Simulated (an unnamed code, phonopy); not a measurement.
# GeN (hypothetical): pressure against volume, fitted and tested on a withheld row

System: GeN (hypothetical), 1 Ge and 1 N in the cell, space group F-43m. From the study “Grüneisen parameters and expansion of GeN (hypothetical, F-43m)”.

Method: DFT PBEsol, scalar-relativistic, plane waves, PAW (unnamed code). Settings shared by all rows: cutoff 420 eV. Imaginary modes appear at V/V0 = 0.97, 0.985, 1, 1.015, 1.03 and 1.05, so too few stable volumes remain for a free-energy fit. In a metal soft modes also hang on the k-mesh and the smearing, which were not converged here. The cell has an odd number of electrons and the run has no spin polarisation, so it is forced to be a metal; the real compound may order or distort.

Computed values, one withheld:

```csv
volume (Å³/atom),pressure (GPa)
12.804,3.188
13.002,1.543
13.2,0.008
13.398,?
13.596,-2.897
13.86,-4.715
```

**Question.** What pressure should the row at volume = 13.398 Å³/atom hold? Fit a suitable law to the other rows.

**Law.** The bulk modulus is B = −dP/d ln V, and it changes with volume, so the pressure is fitted as a parabola in u = ln(V/13.398). In symbols, P = c0 + c1 u + c2 u², with pressure in GPa.

**Fit.** Least squares on 5 rows gives c0 = -1.48217, c1 = -98.4599 and c2 = 95.8325.

```csv
volume (Å³/atom),u,computed,fit,computed − fit
12.804,-0.045348,3.188,3.1798,0.0082
13.002,-0.030002,1.543,1.5581,-0.0151
13.2,-0.014889,0.008,0.0050,0.0030
13.596,0.01467,-2.897,-2.9060,0.0090
13.86,0.033902,-4.715,-4.7100,-0.0050
```

At V = 13.398, where u = 0, the slope gives B = −dP/d ln V = 98.5 GPa. The fit crosses zero pressure at u = -0.0148, V = 13.2 Å³/atom.

**Prediction.** At volume = 13.398 Å³/atom, u = 0, so the law predicts -1.4822 GPa. The computed value is -1.467 GPa, 0.0152 above the prediction (1.0 % of it). The row lies between fitted rows, so this is an interpolation. The miss is 1.7 times the rms residual of the fit, 0.0091.

Wall times in the study that this comes from, which may hold more runs than are used here (unnamed code, PBEsol, GeN, 2 atoms, cutoff 420 eV), all on 4 threads of Arm Neoverse V2, shared host:

| run | k-mesh | q-mesh | runs | wall time |
| --- | --- | --- | --- | --- |
| SCF | 6×6×6 | – | 1 | 0.38 s |
| cell relaxation | 6×6×6 | – | 1 | 1.6 s |
| cell relaxation | 16×16×16 | – | 2 | 3.9 to 7.5 s each |
| DFPT phonons | 16×16×16 | 4×4×4 | 6 | 4 to 4.4 min each |
| SCF | 16×16×16 | – | 8 | 1.1 to 4.8 s each |

[Logs are printed without paths, hosts, clocks, repeated set-up lines and the standing remarks that a program may print on its own settings, such as how far it seeks lower states.]

[Hosts, paths, dates, database ids (printed as entryN), source tags and the programs' standing remarks are cut or masked in the printed files.]

[A step with changed settings may run another functional than the one named; its input shows which.]
